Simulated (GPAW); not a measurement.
Two runs on CdSe (honeycomb monolayer).

The cell holds 2 atoms: 1 Cd and 1 Se. Its edges and angles: a = 4.301 Å, b = 4.301 Å, c = 11.400 Å, α = 90.0°, β = 90.0°, γ = 120.0°. Vacuum lies along c.

```xyz
2
Lattice="4.3011 0.0000 0.0000 -2.1505 3.7248 0.0000 0.0000 0.0000 11.4000" Properties=species:S:1:pos:R:3
Cd    0.0000    2.4832    5.5350
Se    2.1505    1.2416    5.8650
```

The structure was relaxed with LDA. The runs that relaxed it are not among those shown.

The first (GPAW, one-shot HSE06 on LDA, PAW, 6×6×1 mesh, static) moved the gap on the mesh from 1.19 eV to 2.26 eV.

Q: What gap does the second give (GPAW, one-shot Hartree-Fock on LDA, PAW, 6×6×1 mesh, static)?

7.34 eV, that is +5.08 eV from the first. Without screening, exchange opens the gap far too much.

Measured cost of this study's runs, whether or not they are used above (GPAW, CdSe, 2 atoms, cutoff 450 eV), all on 4 MPI ranks of Arm Neoverse V1, shared host:

| run | level | k-mesh | wall time |
| --- | --- | --- | --- |
| SCF | LDA | 9×9×1 | 6.4 s |
| hybrid levels | HSE06 on LDA | 6×6×1 | 3.4 s |
| hybrid levels | Hartree-Fock on LDA | 6×6×1 | 3.4 s |

Each time is that of one step. Some steps read the files of earlier runs, which need not all be listed here.

[Paths, hosts, dates, memory and timing lines, banners, echoed tables and standing remarks are left out of the program output.]

[Logs are printed without paths, hosts, clocks, repeated set-up lines and the standing remarks that a program may print on its own settings, such as how far it seeks lower states.]

[Runs of the session that timed out or met a known fault of the program may be left out.]

[Hosts, paths, dates, database ids (printed as entryN), source tags and the programs' standing remarks are cut or masked in the printed files.]
